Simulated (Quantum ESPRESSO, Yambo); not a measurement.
# Quasiparticle gap of GeH (chair-type functionalised monolayer) in Yambo, part 2 of 3

Wanted: ground state, empty states, screening and self-energy for GeH (chair-type functionalised monolayer).

Quantum ESPRESSO 7.5 and Yambo 5.3.0; PBE and many-body steps on it, plane waves. Known limits of the many-body steps: not at the basis limit; no spin-orbit coupling.

So far. Step 2 (Ground state): The gap is direct, at Γ. Step 3 (Bands along the symmetry lines): The gap is 1.008 eV, as in the run before at this level.

**4. Empty states on the mesh, 6×6×1 mesh, 347 bands**

Level of this step: DFT, PBE, plane waves, norm-conserving pseudopotentials (Quantum ESPRESSO).

The sums over transitions need many empty states on a uniform mesh; this step solves for them.

Contents of pw.in:

```
&control
  calculation = 'nscf'
  prefix = 'x'
  outdir = 'o'
  pseudo_dir = 'pseudo'
/
&system
  ibrav = 0
  nat = 4
  ntyp = 2
  ecutwfc = 116.0
  nbnd = 347
  force_symmorphic = .true.
/
&electrons
  conv_thr = 1e-9
  electron_maxstep = 80
  diago_full_acc = .true.
  diago_thr_init = 5e-6
/
ATOMIC_SPECIES
  Ge 72.63 Ge.upf
  H 1.008 H.upf
CELL_PARAMETERS angstrom
  4.0713161143 -0.0000000001 0.0000000000
  -2.0356580571 3.5258631818 0.0000000000
  0.0000000000 0.0000000000 17.0000000000
ATOMIC_POSITIONS crystal
  Ge 0.3333333333 0.6666666667 0.5216208594
  Ge 0.6666666667 0.3333333333 0.4783791406
  H 0.3333333333 0.6666666667 0.6128782316
  H 0.6666666667 0.3333333333 0.3871217684
K_POINTS automatic
  6 6 1 0 0 0
```

The run is started by

```console
> OMP_NUM_THREADS=1 mpirun -n 4 pw.x -nk 4 -in pw.in > pw.out
```

What it wrote:

```text
[banner, memory and clock lines left out]
Program PWSCF v.7.5 starts

     Atomic positions and unit cell read from directory:
     o/x.save/

     Message from routine setup:
     using ibrav=0 with symmetry is DISCOURAGED, use correct ibrav instead

     G-vector sticks info

     bravais-lattice index     =            0
     lattice parameter (alat)  =       7.6937  a.u.
     unit-cell volume          =    1646.8187 (a.u.)^3
     number of atoms/cell      =            4
     number of atomic types    =            2
     number of electrons       =        46.00
     number of Kohn-Sham states=          347
     kinetic-energy cutoff     =     116.0000  Ry
     charge density cutoff     =     464.0000  Ry
     Exchange-correlation= PBE
                           (   1   4   3   4   0   0   0)

     celldm(1)=   7.693672  celldm(2)=   0.000000  celldm(3)=   0.000000
     celldm(4)=   0.000000  celldm(5)=   0.000000  celldm(6)=   0.000000

     crystal axes: (cart. coord. in units of alat)
               a(1) = (   1.000000  -0.000000   0.000000 )
               a(2) = (  -0.500000   0.866025   0.000000 )
               a(3) = (   0.000000   0.000000   4.175554 )

     reciprocal axes: (cart. coord. in units 2 pi/alat)
               b(1) = (  1.000000  0.577350 -0.000000 )
               b(2) = (  0.000000  1.154701 -0.000000 )
               b(3) = ( -0.000000 -0.000000  0.239489 )
     Pseudo is Norm-conserving + core correction, Zval = 22.0
     Generated using ONCVPSP code by D. R. Hamann
     Using radial grid of 1560 points,  6 beta functions with:
     Pseudo is Norm-conserving, Zval =  1.0
     Generated using ONCVPSP code by D. R. Hamann
     Using radial grid of 1166 points,  3 beta functions with:
     Ge               22.00    72.63000     Ge( 1.00)
     H                 1.00     1.00800     H ( 1.00)

     12 Sym. Ops., with inversion, found

   Cartesian axes

     site n.     atom                  positions (alat units)
         1        Ge     tau(   1) = (  -0.0000000   0.5773503   2.1780560  )
         2        Ge     tau(   2) = (   0.5000000   0.2886751   1.9974979  )
         3        H      tau(   3) = (  -0.0000000   0.5773503   2.5591061  )
         4        H      tau(   4) = (   0.5000000   0.2886751   1.6164478  )

     number of k points=     7
                       cart. coord. in units 2pi/alat
        k(    1) = (   0.0000000   0.0000000   0.0000000), wk =   0.0555556
        k(    2) = (   0.0000000   0.1924501   0.0000000), wk =   0.3333333
        k(    3) = (   0.0000000   0.3849002   0.0000000), wk =   0.3333333
        k(    4) = (  -0.0000000  -0.5773503   0.0000000), wk =   0.1666667
        k(    5) = (   0.1666667   0.2886751   0.0000000), wk =   0.3333333
        k(    6) = (   0.1666667   0.4811252   0.0000000), wk =   0.6666667
        k(    7) = (   0.3333333   0.5773503   0.0000000), wk =   0.1111111

     Dense  grid:   278087 G-vectors     FFT dimensions: (  54,  54, 225)

     The potential is recalculated from file :
     o/x.save/charge-density

     Starting wfcs are   28 randomized atomic wfcs +  319 random wfcs

     Band Structure Calculation

     End of band structure calculation

          k = 0.0000 0.0000 0.0000 ( 34725 PWs)   bands (ev):

  -165.0931-165.0915-112.2405-112.2405-112.2317-112.2317-112.1939-112.1934
   -26.0882 -26.0882 -26.0225 -26.0225 -25.9955 -25.9475 -25.8576 -25.8576
   -25.8409 -25.8409 -13.1264  -8.2701  -4.5263  -2.0913  -2.0913  -1.0835
     1.7722   2.0444   2.0444   2.2581   3.2616   3.5800   5.2207   5.3775
[...]
[... 32 further rows ...]
[...]
68.7428  68.7449  68.7921

          k = 0.0000 0.1925 0.0000 ( 34741 PWs)   bands (ev):

  -165.0930-165.0916-112.2406-112.2401-112.2322-112.2316-112.1938-112.1934
[...]
[... 32 further rows ...]
[...]
69.1459  69.2663  69.2936

          k = 0.0000 0.3849 0.0000 ( 34745 PWs)   bands (ev):

  -165.0928-165.0918-112.2409-112.2390-112.2334-112.2313-112.1937-112.1934
[...]
20.2596  20.3841  20.7849  21.0222  21.2818  21.4022  21.4307  21.9081
     [... 32 further rows ...]
    67.9655  68.1047  68.1462  68.3295  68.3695  68.5376  68.6094  68.6257
    68.6929  68.9753  69.4063

          k =-0.0000-0.5774 0.0000 ( 34740 PWs)   bands (ev):

     [... further k-points ...]

     highest occupied, lowest unoccupied level (ev):    -2.0913   -1.0835

     XML data file, pseudopotentials, collected wavefunctions
```

It took 6.1 min on 4 MPI ranks of Arm Neoverse V1, shared host; peak memory 4.3 GiB.

Numbers from this step:

| Item | Value |
| --- | --- |
| gap | 1.008 eV |
| k of the valence top | 0, 0, 0 |
| k of the conduction bottom | 0, 0, 0 |
| least direct gap | 1.008 eV |
| k points computed | 7 |
| lowest point of the top converged band, above the valence top | 70.8833 eV |

On this mesh the gap is 1.008 eV.

**5. Conversion and set-up**

This step: Yambo 5.3.0; conversion and set-up on PBE, plane waves, norm-conserving pseudopotentials.

The states are converted to the many-body program's format and the q mesh is built.

The run is started by

```console
> (cd o/x.save; p2y > p2y.log; mv SAVE ../..); yambo > setup.log
```

What it wrote:

```text
 Yambo, version 5.3.0

 [02] CORE Variables Setup
 =========================

  [02.01] Unit cells
  ==================

  Cell kind             :  HCP
  Atoms in the cell     :  Ge  H
  number of Ge atoms    :  2
  number of H  atoms    :  2

  List of atomic masses
  Mass of Ge    :  72.63000
  Mass of H     :  1.008000

  List of atomic coordinates    : [cc]
  Ge1       : -0.32169E-09   4.4419       16.757      order 1
  Ge2       :   3.84684   2.22097  15.36809  order 2
  H1       : -0.32169E-09   4.4419       19.689      order 3
  H2       :   3.84684   2.22097  12.43642  order 4

  Alat factors          :   7.69367   6.66292  32.12534 [a.u.]
  Direct lattice volume :   1646.82    [a.u.]
  Direct lattice vectors:  A[ 1 ]  A[ 2 ]  A[ 3 ]
   A[ 1 ]:   1.0000     -0.28362E-10   0.0000      [iru]
    7.6937     -0.18897E-09   0.0000      [cc]
   A[ 2 ]: -0.500000  1.000000  0.000000  [iru]
  -3.846836  6.662916  0.000000  [cc]
   A[ 3 ]:  0.000000  0.000000  1.000000  [iru]
    0.00000   0.00000  32.12534  [cc]

  Recip. lattice volume :  0.150624 [a.u.]
  Recip. lattice vectors:  B[ 1 ]  B[ 2 ]  B[ 3 ]
   B[ 1 ]:  1.000000  0.500000  0.000000  [iku]
   0.816669  0.471504 -0.000000  [cc]
   B[ 2 ]:  0.28362E-10   1.0000       0.0000      [iku]
   0.23162E-10  0.94301      -0.0000      [cc]
   B[ 3 ]:  0.000000  0.000000  1.000000  [iku]
  -0.000000 -0.000000  0.195583  [cc]

  [02.02] Symmetries
  ==================

  Inversion symmetry    : yes
  Spatial inversion     : yes
  Inversion index       :   7
  K-space Time-reversal : no
  Magnetic symmetries   : no
  Group table correct   : yes
  Symmetries units      :  [cc]

   [S  1]:   1.0000     -0.17844E-26   0.0000     -0.98003E-17   1.0000       0.0000       0.0000       0.0000       1.0000
   [S  2]:   1.0000     -0.49124E-10   0.0000     -0.28362E-10  -1.0000       0.0000       0.0000       0.0000      -1.0000
   [S  3]: -0.500000  0.866025  0.000000 -0.866025 -0.500000  0.000000  0.000000  0.000000  1.000000
[...]
[S 11]:  0.500000  0.866025  0.000000  0.866025 -0.500000  0.000000  0.000000  0.000000  1.000000
   [S 12]:  0.500000 -0.866025  0.000000 -0.866025 -0.500000  0.000000  0.000000  0.000000  1.000000

  [02.03] Reciprocal space
  ========================

  nG shells         :  11716
  nG charge         :  278087
  nG WFs            :   39839
  nC WFs            :   34773
  G-vecs. in first 80 shells:  [ Number ]
     1    3    5    7    9   15   27   29   41
    53   55   67   79   81   93   95  101  113
   125  137  149  151  163  175  181  193  205
[...]
787   811   823   835   837   849   861   885
  ...
  Shell energy in first 80 shells:  [ mHa ]
[...]
3648.20      3677.00      3691.17      3748.78      3800.98      4001.69      4020.82      4049.62      4078.20
[...]
K/Q-points units:
  rlu = crystal or reduced units; cc = cartesian coordinates; iku = interal k-units

  K [1]          [rlu]:  0.000000  0.000000  0.000000
         WF components:   34725
  K [2]          [rlu]: -0.27404E-27  0.16667       0.0000
         WF components:   34741
  K [3]          [rlu]:  0.26831E-26  0.33333       0.0000
         WF components:   34745
  K [4]          [rlu]: -0.24900E-26 -0.50000       0.0000
         WF components:   34740
  K [5]          [rlu]:  0.166667  0.166667  0.000000
         WF components:   34759
  K [6]          [rlu]:  0.166667  0.333333  0.000000
         WF components:   34750
  K [7]          [rlu]:  0.333333  0.333333  0.000000
         WF components:   34773

  [02.05] Energies & Occupations
  ==============================

  [X] === General ===
  [X] Electronic Temperature                        :  0.000000  0.000000 [eV K]
  [X] Bosonic    Temperature                        :  0.000000  0.000000 [eV K]
  [X] Finite Temperature mode                       : no
  [X] El. density                                   :  0.18850E+24 [cm-3]
  [X] Fermi Level                                   : -2.091276 [eV]

  [X] === Gaps and Widths ===
  [X] Conduction Band Min                           :  1.007750 [eV]
  [X] Valence Band Max                              :  0.000000 [eV]
  [X] Filled Bands                                  :  23
  [X] Empty Bands                                   :    24   347
  [X] Direct Gap                                    :  1.007750 [eV]
  [X] Direct Gap localized at k                     :  1
  [X] Indirect Gap                                  :  1.007750 [eV]
  [X] Indirect Gap between kpts                     :  1  1
  [X] Last valence band width                       :  3.002820 [eV]
  [X] 1st conduction band width                     :  3.376807 [eV]

  E @ K [1]:  [eV]
  -163.0018 -163.0002 -110.1492 -110.1492 -110.1404 -110.1404 -110.1026 -110.1021
[...]
occ @ K [1]
[...]
E @ K [2]:  [eV]
[...]
occ @ K [2]
[...]
E @ K [3]:  [eV]
[...]
occ @ K [3]
[...]
E @ K [4]:  [eV]
[...]
occ @ K [4]
[...]
E @ K [5]:  [eV]
[...]
occ @ K [5]
[...]
E @ K [6]:  [eV]
[...]
occ @ K [6]
[...]
E @ K [7]:  [eV]
[...]
occ @ K [7]
[...]
0.000000  0.000000  0.000000  0.000000  0.000000  0.000000  0.000000  0.000000
   0.000000  0.000000  0.000000  0.000000  0.000000  0.000000  0.000000  0.000000

 [03] Transferred momenta grid and indexing
 ==========================================

 IBZ Q-points                                      :   7
 BZ  Q-points                                      :   36

 K/Q-points units:
 rlu = crystal or reduced units; cc = cartesian coordinates; iku = interal k-units

 Q [1]          [rlu]:  0.000000  0.000000  0.000000
 Q [2]          [rlu]: -0.18861E-17  0.16667       0.0000
 Q [3]          [rlu]: -0.37721E-17  0.33333       0.0000
 Q [4]          [rlu]:  0.56582E-17 -0.50000       0.0000
 Q [5]          [rlu]:  0.166667  0.166667  0.000000
 Q [6]          [rlu]:  0.166667  0.333333  0.000000
 Q [7]          [rlu]:  0.333333  0.333333  0.000000

  [03.01] X indexes
  =================

   [03.01.01] Sigma indexes
   ========================

 [06] Game Over & Game summary
```

(Continued in part 3 of 3.)

[Paths, hosts, dates, memory and timing lines, banners, echoed tables and standing remarks are left out of the program output.]

[Logs are printed without paths, hosts, clocks, repeated set-up lines and the standing remarks that a program may print on its own settings, such as how far it seeks lower states.]

[Runs of the session that timed out or met a known fault of the program may be left out.]

[Hosts, paths, dates, database ids (printed as entryN), source tags and the programs' standing remarks are cut or masked in the printed files.]
